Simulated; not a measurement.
# Metal on semiconductor: SiC/AlN/HfN, part 3 of 6

Aim: where the metal's Fermi level sits in the semiconductor's gap in SiC/AlN/HfN, and what the stack passes. The semiconductor is SiC zinc blende(111), undoped, with its far face capped by hydrogen, and the metal is HfN rock salt(111), with AlN zinc blende(111) between them (whole bilayers). After relaxation the nearest pair at the metal is N–Al at 2.33 Å, at a slant. The common net has a side of 3.104 Å, which strains the semiconductor by +0.2 %, the layer between by -0.2 % and the metal by -3.1 %, against typed lattice constants near PBE's. The first steps treat the bulk crystals alone.

PBE DFT, plane waves, PAW files (the session's first sound run).

So far. Step 4 (Relaxation): The largest force component on a free atom ends at 0.031 eV/Å. The work functions of the outer faces are 2.14 and 7.76 eV.

### 5. The contact's transmission, atomic planes in the barrier 4, gap between the electrodes 6.59 Å

This step: PBE DFT, plane waves, PAW files; ballistic transmission by layer matching between semi-infinite leads.

System of this step: SiC/AlN/HfN. The cell holds 43 atoms: 10 C, 10 Si, 11 N, 2 Al, 9 Hf and 1 H. Its edges and angles: a = 3.104 Å, b = 3.104 Å, c = 81.862 Å, α = 90.0°, β = 90.0°, γ = 120.0°. Regions: left electrode, 20 atoms (10 C and 10 Si); barrier, 4 atoms (2 N and 2 Al); right electrode, 18 atoms (9 N and 9 Hf). Vacuum lies along c.

The semiconductor is one lead and the metal the other. The lead's open channels mark its band edges against the Fermi level.

input.yaml

```yaml
crystal:
  lattice:
    - [3.104, 0.0, 0.0]
    - [-1.552, 2.6881428533, 0.0]
    - [0.0, 0.0, 81.8624427437]
  atoms:
    - { symbol: C, position: [0.66666667, 0.33333333, 0.1844557711] }
    - { symbol: Si, position: [0.0, 0.0, 0.1921589485] }
    - { symbol: C, position: [0.0, 0.0, 0.2153305796] }
    - { symbol: Si, position: [0.33333333, 0.66666667, 0.223033757] }
    - { symbol: C, position: [0.33333333, 0.66666667, 0.2462053881] }
    - { symbol: Si, position: [0.66666667, 0.33333333, 0.2539085655] }
    - { symbol: C, position: [0.66666667, 0.33333333, 0.2770801965] }
    - { symbol: Si, position: [0.0, 0.0, 0.284783374] }
    - { symbol: C, position: [0.0, 0.0, 0.307955005] }
    - { symbol: Si, position: [0.33333333, 0.66666667, 0.3156581824] }
    - { symbol: C, position: [0.33333333, 0.66666667, 0.3388298135] }
    - { symbol: Si, position: [0.66666667, 0.33333333, 0.3465329909] }
    - { symbol: C, position: [0.66666667, 0.33333333, 0.369704622] }
    - { symbol: Si, position: [0.0, 0.0, 0.3774077994] }
    - { symbol: C, position: [0.0, 0.0, 0.4005794305] }
    - { symbol: Si, position: [0.33333333, 0.66666667, 0.4082826079] }
    - { symbol: C, position: [0.33333333, 0.66666667, 0.4314542389] }
    - { symbol: Si, position: [0.66666667, 0.33333333, 0.4391574164] }
    - { symbol: C, position: [0.66666667, 0.33333333, 0.4624194282] }
    - { symbol: Si, position: [0.0, 0.0, 0.4699147918] }
    - { symbol: "N", position: [0.0, 0.0, 0.4916988643] }
    - { symbol: Al, position: [0.33333333, 0.66666667, 0.500604957] }
    - { symbol: "N", position: [0.33333333, 0.66666667, 0.5229857401] }
    - { symbol: Al, position: [0.66666667, 0.33333333, 0.5323148653] }
    - { symbol: "N", position: [0.0, 0.0, 0.55047617] }
    - { symbol: Hf, position: [0.33333333, 0.66666667, 0.5654142144] }
    - { symbol: "N", position: [0.66666667, 0.33333333, 0.580703513] }
    - { symbol: Hf, position: [0.0, 0.0, 0.5972553725] }
    - { symbol: "N", position: [0.33333333, 0.66666667, 0.6138072319] }
    - { symbol: Hf, position: [0.66666667, 0.33333333, 0.6303590913] }
    - { symbol: "N", position: [0.0, 0.0, 0.6469109507] }
    - { symbol: Hf, position: [0.33333333, 0.66666667, 0.6634628101] }
    - { symbol: "N", position: [0.66666667, 0.33333333, 0.6800146695] }
    - { symbol: Hf, position: [0.0, 0.0, 0.696566529] }
    - { symbol: "N", position: [0.33333333, 0.66666667, 0.7131183884] }
    - { symbol: Hf, position: [0.66666667, 0.33333333, 0.7296702478] }
    - { symbol: "N", position: [0.0, 0.0, 0.7462221072] }
    - { symbol: Hf, position: [0.33333333, 0.66666667, 0.7627739666] }
    - { symbol: "N", position: [0.66666667, 0.33333333, 0.779325826] }
    - { symbol: Hf, position: [0.0, 0.0, 0.7958776855] }
    - { symbol: "N", position: [0.33333333, 0.66666667, 0.8124295449] }
    - { symbol: Hf, position: [0.66666667, 0.33333333, 0.8289814043] }
    - { symbol: H, position: [0.66666667, 0.33333333, 0.1710185957] }
kpoints:
  mp_grid: { grid: [12, 12, 1] }
scf:
  occupations: { method: fermi_dirac, width: 0.1 }
  max_iter: 150
hamiltonian:
  xc: pbe
efield:
  axis: 3
  dipole_correction: true
output:
  transmission:
    kmesh: [18, 18]
    e_range: [-2.5, 2.5]
    de: 0.05
    leads: [[8, 10], [33, 35]]
  dos: { projected: true, e_range: [-6, 5], de: 0.05 }
  write_potential: true
  write_density: true
  volumetric_format: npy
  elf: true
```

Run with:

```bash
> dft run input.yaml --threads 4 --pin off --max-ram 12288MiB --backend cpu --events-out ev --progress --plain --runs-dir out
```

Numbers of over 12 decimals in the logs are rounded to 6 here.

The log of the run:

```text
[...]
Crystal: 43 atoms, lattice volume = 683.060 Å³
Basis set: ecut = 420 eV, 13293 PW (Γ)
Bands: 231, of which v1, the nominal top of the filled ones, is band 188 counted from 1 (187 counted from 0)
Symmetry: 6 space group operations
[...]
k-points: 19 of 144 (time reversal used)
[...]
SCF iter   1: F=—  HF=-155711.269030 eV  |F-HF|=—  |Δ(HF+E_count)|=         —  Δρ=7.49e-3  dr2=4.56e1  ethr=1.77e-3  p=-0.135 e·Å  D=-3.56e-2 V/Å  ΔV_dip=2.92 eV  dr2_dipole=1.16e1  V_vac-E_F(+/−)=5.61/2.69 eV  ⟨swp⟩=6.9  Hψ=20699  notcnv=0  defer=220
[...]
SCF iter  22: F=-155710.953108 eV  HF=-155710.953108 eV  |F-HF|=1.18e-8  |Δ(HF+E_count)|=   5.79e-9  Δρ=5.54e-7  dr2=9.07e-9  ethr=2.66e-11  p=-0.076 e·Å  D=-2.01e-2 V/Å  ΔV_dip=1.64 eV  dr2_dipole=3.57e-11  V_vac-E_F(+/−)=4.55/2.90 eV  ⟨swp⟩=18.7  Hψ=18449  notcnv=0
SCF 1 converged in 22 iterations: F = -155710.953108 eV  dr2 = 9.07e-9
[...]
transmission: 189 of 1887 steps passed
transmission: 381 of 1887 steps passed
[...]
transmission: 1887 of 1887 steps passed
WARN: The output density's exchange-correlation potential varies sharply where the density is thin. Do not read a vacuum level from v_tot or v_xc, or from such a field of the output density. On a cell that repeats whose density bears no net charge and no dipole along the vacuum's axis use v_es (v_loc + v_h of the components); under efield.dipole_correction with no amplitude use v_es + v_field, which holds any externa [...]
SCF converged after 22 iterations
Free energy (F): -155710.953108 eV
[...]
Internal energy: -155710.739140 eV  (E = F + TS)
E sigma→0 (E₀):  -155710.846124 eV
Entropy (-TS):   -0.213968 eV (-4.976 meV/atom)
Fermi energy:    9.905761 eV
Dipole field:    D = -0.020089 V/Å  (p = -0.075831 e·Å, saw-weighted, corrected)
Work function:   Φ+ = 4.5474 eV   Φ− = 2.9029 eV
[...]
--- Band table (eV; the first three rows and the last of 19) ---
  k-point 0: bands = [... 184 lower, 9.0653, 9.4501, 9.8116, 9.9592, 9.9592, 10.2214, 10.2214, 10.2291, ... 39 higher]
  k-point 1: bands = [... 184 lower, 9.0962, 9.4012, 9.6317, 9.9023, 10.0732, 10.1587, 10.2961, 10.4152, ... 39 higher]
  k-point 2: bands = [... 184 lower, 8.5051, 8.8767, 9.3293, 9.8219, 9.9746, 10.3154, 10.5304, 10.7468, ... 39 higher]
  k-point 18: bands = [... 184 lower, 9.9858, 10.8142, 10.8570, 10.8591, 11.0163, 11.0751, 11.0788, 11.3650, ... 39 higher]
--- Transmission ---
  basis      : 73 plane waves across, 51 finite elements along
  points     : 37, standing for a mesh of 18 x 18
  energies   : 101 from -2.500000 to 2.500000 eV about the Fermi level, 0.050000 eV apart; the leads are filled to 0.000000 eV, and channels, transmission and decay are at 0.000000 eV
  crystal 0  : C1Si1, at the sites [8, 10], period 2.5275 Å, over 25.27 Å; its Hamiltonian steps by up to 66.3 meV: too much for a lead, lay more layers or, if its atoms are ordered, name the step of that order
    offset         : up to 0.0000 Å between an atom of the period and one for which it stands
    channels       : 9.259259e-3 a spin
    conductance    : none, the energies end too early or step too widely for 300 K: set another output.transmission.e_range or a lower de, or, where they end at an eighth of basis.ecutwfc, a higher one
    slowest decay  : 0.0921 /Å at (0.4444, 0.0000)
  crystal 1  : Hf1N1, at the sites [33, 35], period 2.7100 Å, over 21.68 Å; its Hamiltonian steps by up to 20.0 meV
[...]
channels       : 1.203704e0 a spin
[...]
slowest decay  : 0.3922 /Å at (0.3333, 0.3333)
  junction   : crystal 0 to crystal 1, 29.00 to 56.86 Å
    transmission   : 2.640945e-4 a spin
[...]
```

It took 4.5 min on 4 threads of Intel Xeon Platinum 8488C (Sapphire Rapids), shared host; peak memory 5.2 GiB; 18 min of CPU time.

Reading the cycles: dr2 is the Hartree energy of the density residual (eV), the measure of convergence; HF is the Harris–Foulkes estimate of the energy, which meets the free energy F at convergence.

Numbers from this step:

```yaml
free_energy: -155710.9531 eV
fermi_energy: 9.906 eV
level_to_which_the_leads_are_filled: 0 eV from the Fermi level
transmission_at_the_fermi_level_a_spin_zone_mean: 2.64e-4
channels_of_the_lower_lead: 0.009259
channels_of_the_upper_lead: 1.204
potential_step_in_the_lower_lead: 66.3 meV
potential_step_in_the_upper_lead: 20 meV
work_function_upper_face: 4.547 eV
work_function_lower_face: 2.903 eV
dipole_moment: -0.07583 e·Å
dipole_field: -0.02009 V/Å
```

One spin. Transmission, zone mean against energy, zero at the Fermi level:

energy (eV), transmission, zone mean and a bar:
```
   -2.400     0.0020 #
   -2.200     0.0032 ##
   -2.000     0.0003 
   -1.800     0.0000 
   -1.600     0.0000 
   -1.400     0.0000 
   -1.200     0.0000 
   -1.000     0.0000 
   -0.800     0.0000 
   -0.600     0.0000 
   -0.400     0.0000 
   -0.200     0.0000 
    0.000     0.0003 
    0.200     0.0006 
    0.400     0.0015 #
    0.600     0.0025 ##
    0.800     0.0046 ###
    1.000     0.0050 ###
    1.200     0.0082 ######
    1.400     0.0115 ########
    1.600     0.0128 #########
    1.800     0.0195 #############
    2.000     0.0235 ################
    2.200     0.0338 #######################
    2.400     0.0443 ##############################
```

One spin. Open channels, zone mean against energy, zero at the Fermi level:

```
energy (eV)  lower lead  upper lead
      -2.50        1.17       0.287
      -2.35       0.972       0.324
      -2.25       0.787       0.324
      -2.10       0.620       0.417
      -1.95       0.472       0.417
      -1.80       0.398       0.528
      -1.70       0.324       0.565
      -1.55       0.157       0.620
      -1.40      0.0463       0.694
      -1.30           0       0.694
      -1.15           0       0.731
      -1.00           0       0.864
      -0.90           0       0.938
      -0.75           0       0.994
      -0.60           0        1.03
      -0.45           0        1.07
      -0.35           0        1.07
      -0.20           0        1.09
      -0.05           0        1.18
       0.00     0.00926        1.20
       0.05     0.00926        1.28
       0.20      0.0278        1.35
       0.35      0.0648        1.52
       0.45       0.102        1.48
       0.60       0.120         1.5
       0.75       0.176        1.56
       0.90       0.176        1.63
       1.00       0.213        1.63
       1.15       0.306        1.65
       1.30       0.306        1.52
       1.40       0.343        1.67
       1.55       0.361        1.63
       1.70       0.472        1.70
       1.80       0.528        1.69
       1.95       0.565        1.59
       2.10       0.602        1.74
       2.25       0.639        2.01
       2.35       0.639        1.94
       2.50       0.806        2.16
```

Transmission over k1 and k2. At 0.0000 eV from the Fermi level.

Values in units of 1e-2, 12 rows by 16 columns, each cell a mean:
```
0.0 0.0 0.0 0.0 0.0 0.0 0.0 0.0 0.0 0.0 0.0 0.0 0.0 0.0 0.0 0.0
0.0 0.0 0.0 0.0 0.0 0.0 0.0 0.0 0.0 0.0 0.0 0.0 0.0 0.0 0.0 0.0
0.0 0.0 0.0 0.0 0.0 0.0 0.0 0.0 0.0 0.0 0.0 0.0 0.0 0.0 0.0 0.0
0.0 0.0 0.0 0.0 0.0 0.0 0.0 0.0 0.0 0.0 0.0 0.0 0.0 0.0 0.0 0.0
0.0 0.0 0.0 0.0 0.0 0.0 0.0 0.0 0.0 0.0 0.0 0.0 0.0 0.0 0.0 0.0
1.7 0.0 0.0 0.0 0.0 0.0 0.0 0.0 0.0 0.0 0.0 0.0 0.0 0.0 0.0 0.0
0.0 0.0 0.0 0.0 0.0 0.0 0.0 0.0 0.0 0.0 0.0 0.0 0.0 0.0 0.0 0.0
0.0 0.0 0.0 0.0 0.0 0.0 0.0 0.0 0.0 0.0 0.0 0.0 0.0 0.0 0.0 0.0
0.0 0.0 0.0 0.0 0.0 0.0 0.0 0.0 0.0 0.0 0.0 0.0 0.0 0.0 0.0 0.0
0.0 0.0 0.0 0.0 0.0 0.0 0.0 0.0 0.0 0.0 0.0 0.0 0.0 0.0 0.0 0.0
0.0 0.0 0.0 0.0 0.0 0.0 0.0 0.0 0.0 0.0 0.0 0.0 0.0 0.0 0.0 0.0
1.7 0.0 0.0 0.0 0.0 0.0 0.0 0.0 1.7 0.0 0.0 0.0 0.0 0.0 0.0 0.0
```
Columns: k1 (b1) from -0.5 to 0.444; rows upwards: k2 (b2) from -0.5 to 0.444.

Projected DOS an atom over height of the atomic layer and energy from the Fermi level. Layers: H C Si C Si C Si C Si C Si C Si C Si C Si C Si C Si N Al N Al N Hf N Hf N Hf N Hf N Hf N Hf N Hf N Hf N Hf; projections on atoms miss part of the total, and the computed bands can run out at the top of the range; a column is the mean of 3 neighbouring layers, the last of those left over.

Values in states/eV, 22 rows by 15 columns, each cell a mean:
```
0.16 0.16 0.17 0.13 0.14 0.13 0.15 0.12 0.58 0.46 0.96 0.58 0.96 0.58 0.56
0.26 0.27 0.36 0.31 0.34 0.25 0.34 0.21 0.62 0.70 1.02 0.66 1.05 0.65 1.22
0.27 0.32 0.36 0.30 0.36 0.30 0.41 0.33 0.51 0.54 0.88 0.55 0.84 0.57 1.58
0.20 0.21 0.29 0.26 0.34 0.31 0.32 0.28 0.45 0.56 0.83 0.52 0.85 0.55 1.09
0.16 0.14 0.15 0.14 0.16 0.18 0.26 0.16 0.38 0.46 0.80 0.52 0.82 0.51 1.43
0.09 0.13 0.17 0.13 0.15 0.12 0.15 0.08 0.31 0.33 0.52 0.35 0.51 0.39 1.20
0.04 0.09 0.08 0.08 0.11 0.13 0.16 0.06 0.25 0.26 0.49 0.31 0.50 0.36 0.83
0.02 0.07 0.08 0.07 0.07 0.06 0.08 0.03 0.21 0.27 0.44 0.30 0.42 0.34 0.67
0.01 0.03 0.04 0.04 0.05 0.07 0.09 0.02 0.16 0.24 0.41 0.26 0.40 0.25 0.67
0.00 0.01 0.01 0.02 0.02 0.03 0.04 0.01 0.13 0.24 0.37 0.24 0.40 0.20 1.34
0.00 0.00 0.00 0.00 0.00 0.00 0.00 0.01 0.10 0.21 0.31 0.22 0.31 0.16 1.53
0.00 0.00 0.00 0.00 0.00 0.00 0.00 0.01 0.08 0.19 0.26 0.19 0.26 0.18 1.16
0.04 0.03 0.01 0.02 0.00 0.00 0.00 0.01 0.06 0.15 0.22 0.15 0.21 0.13 0.61
0.16 0.24 0.17 0.28 0.12 0.11 0.02 0.20 0.08 0.10 0.14 0.11 0.15 0.21 0.88
0.23 0.43 0.29 0.41 0.26 0.35 0.13 0.57 0.30 0.10 0.10 0.07 0.10 0.09 0.20
0.33 0.67 0.45 0.62 0.42 0.56 0.31 0.88 0.84 0.15 0.07 0.06 0.09 0.06 0.09
0.33 0.63 0.42 0.62 0.45 0.64 0.39 0.46 0.50 0.15 0.06 0.07 0.06 0.04 0.03
0.35 0.64 0.49 0.60 0.46 0.60 0.47 0.63 0.40 0.18 0.18 0.25 0.16 0.18 0.06
0.31 0.63 0.50 0.62 0.51 0.60 0.45 0.65 0.38 0.37 0.38 0.53 0.37 0.52 0.23
0.32 0.53 0.39 0.50 0.42 0.57 0.48 0.65 0.39 0.64 0.57 0.72 0.61 0.81 0.38
0.30 0.39 0.34 0.43 0.36 0.46 0.41 0.54 0.49 1.31 1.15 1.43 1.07 1.46 0.51
0.38 0.32 0.33 0.36 0.34 0.38 0.32 0.44 0.48 1.58 1.12 1.42 1.18 1.33 0.39
```
Columns: height of the atomic layer (Å) from 14.9 to 67.9 (not evenly spaced); rows upwards: energy from the Fermi level (eV) from -6 to 5.

Electrostatic potential energy in the ca plane at fractional y = 0.333, with atoms of C and Si and Al and N and Hf and H within 0.2 Å of it. With pseudopotentials it is smooth inside the atoms' cores, unlike the true potential.

Ten even steps from '0' (-38 eV) to '9' (14 eV), each cell a mean:
```
99999999999999999999999878899999889998644788
99999999999999999999756104899999999997200376
99999999999999999999404002899999999986000164
99999999999999999999877215899999999997300377
99999999999999999999999888899999889998755789
99999999999999999999999987789988778999888999
99999999999999999999999987789987778999899999
99999999999999999999999987789998778999888999
```
Columns run along c (16.0 Å, from fractional 0.08 to 0.28 of the cell; values clipped at the 3rd and 97th percentile), rows up along a (3.1 Å). Atoms in or near the plane, at fractional coordinates: C at (0.18, 0.67), Si at (0.25, 0.67), H at (0.17, 0.67).

ELF in the ca plane at fractional y = 0.333, with atoms of C and Si and Al and N and Hf and H within 0.2 Å of it. It is the smooth field of the valence electrons, not physical close to the nuclei.

Ten even steps from '0' (0.02) to '9' (0.91), each cell a mean:
```
31135531136874467889721234411235631234321126
30001110024322598557730001100112100022111268
30000000012122699215630000000011000011111478
30001110024432588668730001100122200022111268
31245642136875456789721245421245641244421125
33579973346785212566423688731357752256522221
34689974346775101244224789832467752257622321
33578963246886213577523578731357762256521211
```
Columns run along c (16.0 Å, from fractional 0.38 to 0.58 of the cell), rows up along a (3.1 Å). Atoms in or near the plane, at fractional coordinates: Si at (0.44, 0.67), C at (0.46, 0.67), Al at (0.53, 0.67).

Valence density in the ca plane at fractional y = 0.333, with atoms of C and Si and Al and N and Hf and H within 0.2 Å of it. It is the smooth field of the valence electrons, not physical close to the nuclei.

Values in e/Å³, 5 rows by 16 columns, each cell a mean:
```
0.1 0.2 0.2 0.2 0.4 0.4 1.0 0.4 0.1 0.2 0.1 0.2 0.1 0.2 0.2 0.6
0.1 0.1 0.1 0.2 0.2 0.7 1.7 0.6 0.1 0.1 0.1 0.1 0.1 0.1 0.1 1.1
0.1 0.2 0.2 0.2 0.4 0.4 1.0 0.5 0.1 0.2 0.1 0.2 0.1 0.2 0.2 0.6
0.2 0.6 0.4 0.3 0.4 0.2 0.3 0.3 0.3 0.4 0.2 0.4 0.2 0.4 0.7 0.6
0.2 0.6 0.4 0.3 0.4 0.2 0.3 0.3 0.3 0.4 0.2 0.4 0.2 0.4 0.7 0.6
```
Columns run along c (16.0 Å, from fractional 0.38 to 0.58 of the cell), rows up along a (3.1 Å). Atoms in or near the plane, at fractional coordinates: Si at (0.44, 0.67), C at (0.46, 0.67), Al at (0.53, 0.67).

The semiconductor's channels close between -1.40 and +0.00 eV. In the worse lead the potential repeats within 66 meV, which the program flags as too much for a lead, so a field runs through the lead, as a polar stacking gives, or the lead is short.

(Continued in part 4 of 6.)

[Logs are printed without paths, hosts, clocks, repeated set-up lines and the standing remarks that a program may print on its own settings, such as how far it seeks lower states.]

[Hosts, paths, dates, database ids (printed as entryN), source tags and the programs' standing remarks are cut or masked in the printed files.]
